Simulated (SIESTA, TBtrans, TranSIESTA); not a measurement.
## Green-function transport: Pt chain with one Ti atom in line (relaxed at zero bias, lead layers held)

Aim: the current through Pt chain with one Ti atom in line (relaxed at zero bias, lead layers held) as the bias grows, with the potential solved under bias. The current runs along the third cell vector; the first and last atoms are layers of the leads.

Calculated with SIESTA 5.4.2, TranSIESTA 5.4.2 and TBtrans 5.4.2; LDA, numerical atomic orbitals (DZP), PseudoDojo norm-conserving files converted to PSML; Green functions with half-infinite leads, in the first sound run; inputs show where later runs differ.

**1. Set-up**

The cell holds 13 atoms: 12 Pt and 1 Ti. Its edges and angles: a = 9.000 Å, b = 9.000 Å, c = 30.967 Å, α = 90.0°, β = 90.0°, γ = 90.0°. Regions: left electrode layer, 4 atoms (4 Pt); scattering region, 5 atoms (4 Pt and 1 Ti); right electrode layer, 4 atoms (4 Pt). Vacuum lies along a and b. The structure's axis is c.

**2. Relaxation with the leads held**

Contact distances set the coupling to the leads, so they are relaxed before any transport step; the lead layers are held so that they stay copies of the electrode cell.

Input file RELAX.fdf:

```
SystemLabel RELAX
NumberOfAtoms 13
NumberOfSpecies 2
%block ChemicalSpeciesLabel
  1 78 Pt
  2 22 Ti
%endblock ChemicalSpeciesLabel
LatticeConstant 1.0 Ang
%block LatticeVectors
  9.000000 0.000000 0.000000
  0.000000 9.000000 0.000000
  0.000000 0.000000 30.966800
%endblock LatticeVectors
AtomicCoordinatesFormat Ang
%block AtomicCoordinatesAndAtomicSpecies
  4.500000 4.500000 1.200000 1
  4.500000 4.500000 3.600000 1
  4.500000 4.500000 6.000000 1
  4.500000 4.500000 8.400000 1
  4.500000 4.500000 10.800000 1
  4.500000 4.500000 13.200000 1
  4.500000 4.500000 15.483400 2
  4.500000 4.500000 17.766800 1
  4.500000 4.500000 20.166800 1
  4.500000 4.500000 22.566800 1
  4.500000 4.500000 24.966800 1
  4.500000 4.500000 27.366800 1
  4.500000 4.500000 29.766800 1
%endblock AtomicCoordinatesAndAtomicSpecies
XC.Functional LDA
XC.Authors PW92
PAO.BasisSize DZP
PAO.EnergyShift 0.01 Ry
PAO.SplitNorm 0.15
Mesh.Cutoff 300 Ry
ElectronicTemperature 800 K
Spin non-polarized
MaxSCFIterations 100
SCF.MustConverge false
SCF.DM.Tolerance 0.0002
SCF.H.Tolerance 0.002 eV
SCF.Mixer.Method Pulay
SCF.Mixer.Weight 0.1
SCF.Mixer.History 10
WriteMullikenPop 1
%block kgrid.MonkhorstPack
  1 0 0 0.0
  0 1 0 0.0
  0 0 3 0.0
%endblock kgrid.MonkhorstPack
MD.TypeOfRun Broyden
MD.Steps 40
MD.MaxForceTol 0.05 eV/Ang
MD.MaxDispl 0.15 Ang
Geometry.Must.Converge false
WriteForces true
WriteMDXmol true
%block Geometry.Constraints
  atom [1 -- 4]
  atom [10 -- 13]
%endblock Geometry.Constraints
```

On the command line:

```
$ OMP_NUM_THREADS=1 mpirun -n 4 siesta RELAX.fdf > relax.out
```

Output:

```text
[set-up: chosen lines alone; mixer, timer, moment and ruler lines and repeats of a warning are left out throughout]
                           *  WELCOME TO SIESTA  *
reinit: Reading from file RELAX.fdf
reinit: System Label: RELAX
Semicore shell(s) with  8 electrons included in the valence for Pt
Semicore shell(s) with  8 electrons included in the valence for Ti
%block PAO.Basis                 # Define Basis set
# WARNING: This information might be incomplete!
Pt                    5                    # Species label, number of l-shells
 n=5   0   1                         # n, l, Nzeta
   2.496
   1.000
 n=6   0   2                         # n, l, Nzeta
   6.317      4.612
   1.000      1.000
 n=5   1   1                         # n, l, Nzeta
   2.949
   1.000
 n=6   1   1                         # n, l, Nzeta
   6.317
   1.000
 n=5   2   2                         # n, l, Nzeta
   4.859      3.277
   1.000      1.000
Ti                    5                    # Species label, number of l-shells
 n=3   0   1                         # n, l, Nzeta
   2.850
   1.000
 n=4   0   2                         # n, l, Nzeta
   7.565      5.664
   1.000      1.000
 n=3   1   1                         # n, l, Nzeta
   3.195
   1.000
 n=4   1   1                         # n, l, Nzeta
   7.565
   1.000
 n=3   2   2                         # n, l, Nzeta
   5.201      3.445
   1.000      1.000
%endblock PAO.Basis
siesta: System type = chain
initatomlists: Number of atoms, orbitals, and projectors:     13   247   402
redata: Spin configuration                          = none
redata: Mesh Cutoff                                 =   300.0000 Ry
redata: Max. number of SCF Iter                     =      100
Total number of electrons:   228.000000
siesta: k-grid: Number of k-points = 2
  [ 1 -- 4 ]
  [ 10 -- 13 ]
                        Begin Broyden opt. move =      0
Attempting to read DM from file... Failed...
InitMesh: MESH = 96 x 96 x 324 = 2985984
InitMesh: Mesh cutoff (required, used) =   300.000   302.552 Ry
[...]
iscf     Eharris(eV)        E_KS(eV)     FreeEng(eV)     dDmax    Ef(eV) dHmax(eV)
   scf:    1   -43940.294591   -44132.488742   -44132.999420  1.748411 -1.950214 25.853333
   scf:    2   -43815.005953   -44079.296618   -44079.900980  0.732658 -2.843440 50.043181
   scf:    3   -44093.434162   -44180.231089   -44180.617814  0.756715 -3.062338 24.348352
   scf:    4   -44183.383498   -44199.944049   -44200.238793  0.569796 -3.612586 14.880828
   scf:    5   -44187.053290   -44207.794330   -44208.175004  0.625108 -4.455061 13.806920
   scf:    6   -44222.353527   -44218.546184   -44218.861711  0.350587 -5.136478  3.268221
   scf:    7   -44219.621142   -44219.254586   -44219.574207  0.036472 -5.184087  1.276668
   scf:    8   -44219.181520   -44219.404902   -44219.729258  0.045729 -5.230643  0.657063
   scf:    9   -44219.406733   -44219.405819   -44219.730255  0.000145 -5.230500  0.652881
   scf:   10   -44219.314814   -44219.395806   -44219.814676  0.066863 -5.205838  0.635528
   scf:   11   -44219.423679   -44219.420673   -44219.829240  0.015478 -5.202495  0.312398
   scf:   12   -44219.406292   -44219.420342   -44219.835600  0.009879 -5.200848  0.232355
[... 59 or more further cycles, with the geometry moves between them ...]
   scf:   15   -44219.756996   -44219.757087   -44220.173635  0.000127 -5.179340  0.000801
SCF Convergence by DM+H criterion
max |DM_out - DM_in|         :     0.0001268608
max |H_out - H_in|      (eV) :     0.0008006236
SCF cycle converged after 15 iterations
[...]
siesta: E_KS(eV) =           -44219.7571
[...]
Max    0.131772    constrained
[...]
Begin Broyden opt. move =      4
[...]
InitMesh: MESH = 96 x 96 x 324 = 2985984
InitMesh: Mesh cutoff (required, used) =   300.000   302.552 Ry
[...]
iscf     Eharris(eV)        E_KS(eV)     FreeEng(eV)     dDmax    Ef(eV) dHmax(eV)
   scf:    1   -44219.717648   -44219.738063   -44220.158558  0.009217 -5.187121  0.432627
   scf:    2   -44111.020933   -44183.685973   -44184.221305  0.366539 -5.070139 22.690536
   scf:    3   -44221.022829   -44219.753570   -44220.169613  0.355353 -5.181157  0.272604
   scf:    4   -44219.739506   -44219.750981   -44220.172118  0.006900 -5.181601  0.218688
   scf:    5   -44219.734723   -44219.748286   -44220.168749  0.005604 -5.181258  0.326964
   scf:    6   -44219.755888   -44219.754932   -44220.174505  0.004089 -5.180945  0.015462
   scf:    7   -44219.755332   -44219.755138   -44220.174525  0.000250 -5.180857  0.006008
   scf:    8   -44219.755452   -44219.755298   -44220.174528  0.000147 -5.180852  0.007346
   scf:    9   -44219.755505   -44219.755404   -44220.174532  0.000161 -5.180836  0.006244
   scf:   10   -44219.755901   -44219.755653   -44220.174537  0.000225 -5.180785  0.002226
   scf:   11   -44219.756080   -44219.755867   -44220.174538  0.000121 -5.180775  0.000961
SCF Convergence by DM+H criterion
max |DM_out - DM_in|         :     0.0001206119
max |H_out - H_in|      (eV) :     0.0009613577
SCF cycle converged after 11 iterations
[...]
siesta: E_KS(eV) =           -44219.7559
[...]
Max    0.032997    constrained
[...]
outcoor: Relaxed atomic coordinates (Ang):
[...]
siesta: Final energy (eV):
siesta:  Band Struct. =   -7781.945576
siesta:       Kinetic =   12859.509587
siesta:       Hartree =   32301.915438
siesta:         Edftu =       0.000000
siesta:       Eso     =       0.000000
siesta:    Ext. field =       0.000000
siesta:         Exch. =   -7279.491221
siesta:         Corr. =    -642.238579
siesta:     Bulk bias =       0.000000
siesta:   Exch.-corr. =   -7921.729801
siesta:  Ion-electron =  -79455.534442
siesta:       Ion-ion =   -2003.916649
siesta:       Ekinion =       0.000000
siesta: D3 dispersion =       0.000000
siesta:         Total =  -44219.755867
siesta:         Fermi =      -5.180775
siesta: Atomic forces (eV/Ang):
siesta:      1    0.000000   -0.000000    0.168778
siesta:      2   -0.000000    0.000000    0.297647
siesta:      3   -0.000000    0.000000   -0.030730
siesta:      4    0.000000   -0.000000   -0.680561
siesta:      5   -0.000000    0.000000    0.032997
siesta:      6    0.000000   -0.000000   -0.010733
siesta:      7    0.000000   -0.000000   -0.000046
siesta:      8   -0.000000   -0.000000    0.010752
siesta:      9    0.000000   -0.000000   -0.032974
siesta:     10   -0.000000    0.000000    0.680513
siesta:     11    0.000000    0.000000    0.030769
siesta:     12    0.000000   -0.000000   -0.297619
siesta:     13   -0.000000    0.000000   -0.168788
siesta: ----------------------------------------
siesta:    Tot    0.000000   -0.000000    0.000005
[...]
WARNING: BASIS_ENTHALPY and BASIS_HARRIS_ENTHALPY files are deprecated. They will be removed in future releases.
[...]
Mulliken Atomic Populations:
Atom #   charge [q] valence [e]  Species
     1    -0.005461   18.005461  Pt
     2    -0.000276   18.000276  Pt
     3    -0.005863   18.005863  Pt
     4    -0.019743   18.019743  Pt
     5    -0.066546   18.066546  Pt
     6     0.186916   17.813084  Pt
     7    -0.178051   12.178051  Ti
     8     0.186918   17.813082  Pt
     9    -0.066548   18.066548  Pt
    10    -0.019748   18.019748  Pt
    11    -0.005865   18.005865  Pt
    12    -0.000274   18.000274  Pt
    13    -0.005459   18.005459  Pt
--------------------
 Total    -0.000000
[...]
Job completed
Job completed
```

It took 33 s on 4 MPI ranks of Arm Neoverse V2, shared host; peak memory 1.1 GiB.

The steps of the relaxation:

```
step  energy less that of the first step (eV)
   1                                   0.0000
   2                                  -0.2487
   3                                  -0.3286
   4                                  -0.3336
```

The atoms that moved most (Å):

```
atom     dx     dy      dz  length
 Pt6  0.000  0.000   0.120   0.120
 Pt8  0.000  0.000  -0.120   0.120
 Pt5  0.000  0.000  -0.018   0.018
 Pt9  0.000  0.000   0.018   0.018
```

The relaxed structure:

```cif
data_structure
_symmetry_space_group_name_H-M 'P 1'
_symmetry_Int_Tables_number 1
_cell_length_a 9.0000
_cell_length_b 9.0000
_cell_length_c 30.9668
_cell_angle_alpha 90.000
_cell_angle_beta 90.000
_cell_angle_gamma 90.000
_cell_volume 2508.31
loop_
_atom_site_label
_atom_site_type_symbol
_atom_site_fract_x
_atom_site_fract_y
_atom_site_fract_z
_atom_site_occupancy
Pt1 Pt 0.50000 0.50000 0.03875 1
Pt2 Pt 0.50000 0.50000 0.11625 1
Pt3 Pt 0.50000 0.50000 0.19376 1
Pt4 Pt 0.50000 0.50000 0.27126 1
Pt5 Pt 0.50000 0.50000 0.34819 1
Pt6 Pt 0.50000 0.50000 0.43015 1
Ti7 Ti 0.50000 0.50000 0.50000 1
Pt8 Pt 0.50000 0.50000 0.56985 1
Pt9 Pt 0.50000 0.50000 0.65181 1
Pt10 Pt 0.50000 0.50000 0.72874 1
Pt11 Pt 0.50000 0.50000 0.80624 1
Pt12 Pt 0.50000 0.50000 0.88375 1
Pt13 Pt 0.50000 0.50000 0.96125 1
```

Numbers from this step:

| Quantity | Value |
| --- | --- |
| free energy | -44220.1745 eV |
| Fermi energy | -5.181 eV |
| orbitals | 247 |
| largest force component on a free atom | 0.03300 eV/Å |
| geometry steps | 5 |

The path lists 4 of the run's 5 geometries; the energy of the last one is missing from the table. From the first geometry to the last the energy changes by -0.332 eV.

**3. The electrode**

This step: LDA, numerical atomic orbitals (DZP), PseudoDojo norm-conserving files converted to PSML; periodic bulk run (SIESTA 5.4.2).

System of this step: principal layer of the lead. The cell holds 4 atoms: 4 Pt. Cell: a = 9.000 Å, b = 9.000 Å, c = 9.600 Å, α = 90.0°, β = 90.0°, γ = 90.0°. Vacuum lies along a and b. The structure's axis is c.

First the electrode alone: a periodic run of one principal layer, saved for the self-energies. Its Fermi level is the reference for all that follows.

Input file ELEC.fdf:

```
SystemLabel ELEC
NumberOfAtoms 4
NumberOfSpecies 2
%block ChemicalSpeciesLabel
  1 78 Pt
  2 22 Ti
%endblock ChemicalSpeciesLabel
LatticeConstant 1.0 Ang
%block LatticeVectors
  9.000000 0.000000 0.000000
  0.000000 9.000000 0.000000
  0.000000 0.000000 9.600000
%endblock LatticeVectors
AtomicCoordinatesFormat Ang
%block AtomicCoordinatesAndAtomicSpecies
  4.500000 4.500000 1.200000 1
  4.500000 4.500000 3.600000 1
  4.500000 4.500000 6.000000 1
  4.500000 4.500000 8.400000 1
%endblock AtomicCoordinatesAndAtomicSpecies
XC.Functional LDA
XC.Authors PW92
PAO.BasisSize DZP
PAO.EnergyShift 0.01 Ry
PAO.SplitNorm 0.15
Mesh.Cutoff 300 Ry
ElectronicTemperature 300 K
Spin non-polarized
MaxSCFIterations 200
SCF.MustConverge true
SCF.DM.Tolerance 0.0001
SCF.H.Tolerance 0.001 eV
SCF.Mixer.Method Pulay
SCF.Mixer.Weight 0.1
SCF.Mixer.History 10
WriteMullikenPop 1
%block kgrid.MonkhorstPack
  1 0 0 0.0
  0 1 0 0.0
  0 0 32 0.0
%endblock kgrid.MonkhorstPack
Diag.ParallelOverK true
TS.HS.Save true
TS.DE.Save true
```

On the command line:

```
$ OMP_NUM_THREADS=1 mpirun -n 4 siesta ELEC.fdf > main.lead.out
```

Output:

```text
[set-up: chosen lines alone; mixer, timer, moment and ruler lines and repeats of a warning are left out throughout]
                           *  WELCOME TO SIESTA  *
reinit: Reading from file ELEC.fdf
reinit: System Label: ELEC
Semicore shell(s) with  8 electrons included in the valence for Pt
Semicore shell(s) with  8 electrons included in the valence for Ti
%block PAO.Basis                 # Define Basis set
# WARNING: This information might be incomplete!
Pt                    5                    # Species label, number of l-shells
 n=5   0   1                         # n, l, Nzeta
   2.496
   1.000
 n=6   0   2                         # n, l, Nzeta
   6.317      4.612
   1.000      1.000
 n=5   1   1                         # n, l, Nzeta
   2.949
   1.000
 n=6   1   1                         # n, l, Nzeta
   6.317
   1.000
 n=5   2   2                         # n, l, Nzeta
   4.859      3.277
   1.000      1.000
Ti                    5                    # Species label, number of l-shells
 n=3   0   1                         # n, l, Nzeta
   2.850
   1.000
 n=4   0   2                         # n, l, Nzeta
   7.565      5.664
   1.000      1.000
 n=3   1   1                         # n, l, Nzeta
   3.195
   1.000
 n=4   1   1                         # n, l, Nzeta
   7.565
   1.000
 n=3   2   2                         # n, l, Nzeta
   5.201      3.445
   1.000      1.000
%endblock PAO.Basis
siesta: System type = chain
initatomlists: Number of atoms, orbitals, and projectors:      4    76   128
redata: Spin configuration                          = none
redata: Mesh Cutoff                                 =   300.0000 Ry
redata: Max. number of SCF Iter                     =      200
Total number of electrons:    72.000000
siesta: k-grid: Number of k-points = 17
Attempting to read DM from file... Failed...
InitMesh: MESH = 96 x 96 x 108 = 995328
InitMesh: Mesh cutoff (required, used) =   300.000   314.456 Ry
[...]
iscf     Eharris(eV)        E_KS(eV)     FreeEng(eV)     dDmax    Ef(eV) dHmax(eV)
   scf:    1   -14136.295019   -14182.087248   -14182.099737  1.647883 -1.891718 17.523583
   scf:    2   -14200.481396   -14191.790891   -14191.804072  0.391417 -2.796935 12.651872
   scf:    3   -14206.401863   -14202.223906   -14202.236734  0.885741 -5.341185  0.612431
   scf:    4   -14202.027015   -14202.167602   -14202.180883  0.092279 -5.669778  1.087008
   scf:    5   -14202.281707   -14202.247851   -14202.260906  0.064520 -5.461992  0.033174
   scf:    6   -14202.246471   -14202.247240   -14202.260386  0.003400 -5.474860  0.089298
   scf:    7   -14202.247924   -14202.247914   -14202.261011  0.009743 -5.448822  0.029124
   scf:    8   -14202.247929   -14202.247932   -14202.261058  0.001309 -5.454091  0.005817
mix: Pulay -- inversion failed, > SVD [rank/size] 4 / 7
   scf:    9   -14202.247928   -14202.247930   -14202.261060  0.000194 -5.454865  0.002455
   scf:   10   -14202.247931   -14202.247930   -14202.261060  0.000009 -5.454970  0.002271
   scf:   11   -14202.247931   -14202.247931   -14202.261060  0.000010 -5.455076  0.002048
   scf:   12   -14202.247930   -14202.247930   -14202.261060  0.000147 -5.455552  0.000564
   scf:   13   -14202.247934   -14202.247932   -14202.261060  0.000058 -5.456042  0.000083
SCF Convergence by DM+H criterion
max |DM_out - DM_in|         :     0.0000581251
max |H_out - H_in|      (eV) :     0.0000828382
SCF cycle converged after 13 iterations
[...]
siesta: E_KS(eV) =           -14202.2479
[...]
Max    0.000000    constrained
[...]
siesta: Final energy (eV):
siesta:  Band Struct. =   -2478.047453
siesta:       Kinetic =    4069.674136
siesta:       Hartree =   10331.381150
siesta:         Edftu =       0.000000
siesta:       Eso     =       0.000000
siesta:    Ext. field =       0.000000
siesta:         Exch. =   -2355.610852
siesta:         Corr. =    -206.511046
siesta:     Bulk bias =       0.000000
siesta:   Exch.-corr. =   -2562.121898
siesta:  Ion-electron =  -25368.672936
siesta:       Ion-ion =    -672.508383
siesta:       Ekinion =       0.000000
siesta: D3 dispersion =       0.000000
siesta:         Total =  -14202.247932
siesta:         Fermi =      -5.456042
[...]
WARNING: BASIS_ENTHALPY and BASIS_HARRIS_ENTHALPY files are deprecated. They will be removed in future releases.
[...]
Mulliken Atomic Populations:
Atom #   charge [q] valence [e]  Species
     1    -0.000000   18.000000  Pt
     2    -0.000000   18.000000  Pt
     3     0.000000   18.000000  Pt
     4     0.000000   18.000000  Pt
--------------------
 Total     0.000000
[...]
Job completed
Job completed
```

Wall time 3.1 s (4 MPI ranks); peak memory 0.77 GiB.

This step gave:

```yaml
free_energy: -14202.2611 eV
fermi_energy: -5.456 eV
orbitals: 76
largest_coupling_past_the_next_principal_layer: 0 eV
```

SIESTA lists orbital radii in bohr. The longest on the lead's atoms, 6.32 bohr, is 3.34 Å, so two such orbitals overlap up to 6.69 Å; the nearest atoms of layers two apart are 12.00 Å apart. The projectors of the pseudopotentials let the Hamiltonian reach a little farther than the overlap.

A principal layer may touch only the next one. The stored Hamiltonian has no element past the next layer.

(Continued in part 2 of 6.)

[Logs are printed without paths, hosts, clocks, repeated set-up lines and the standing remarks that a program may print on its own settings, such as how far it seeks lower states.]

[Hosts, paths, dates, database ids (printed as entryN), source tags and the programs' standing remarks are cut or masked in the printed files.]

[The hand estimate by Mott's formula is printed only where it lies within 25 % of the full integral.]
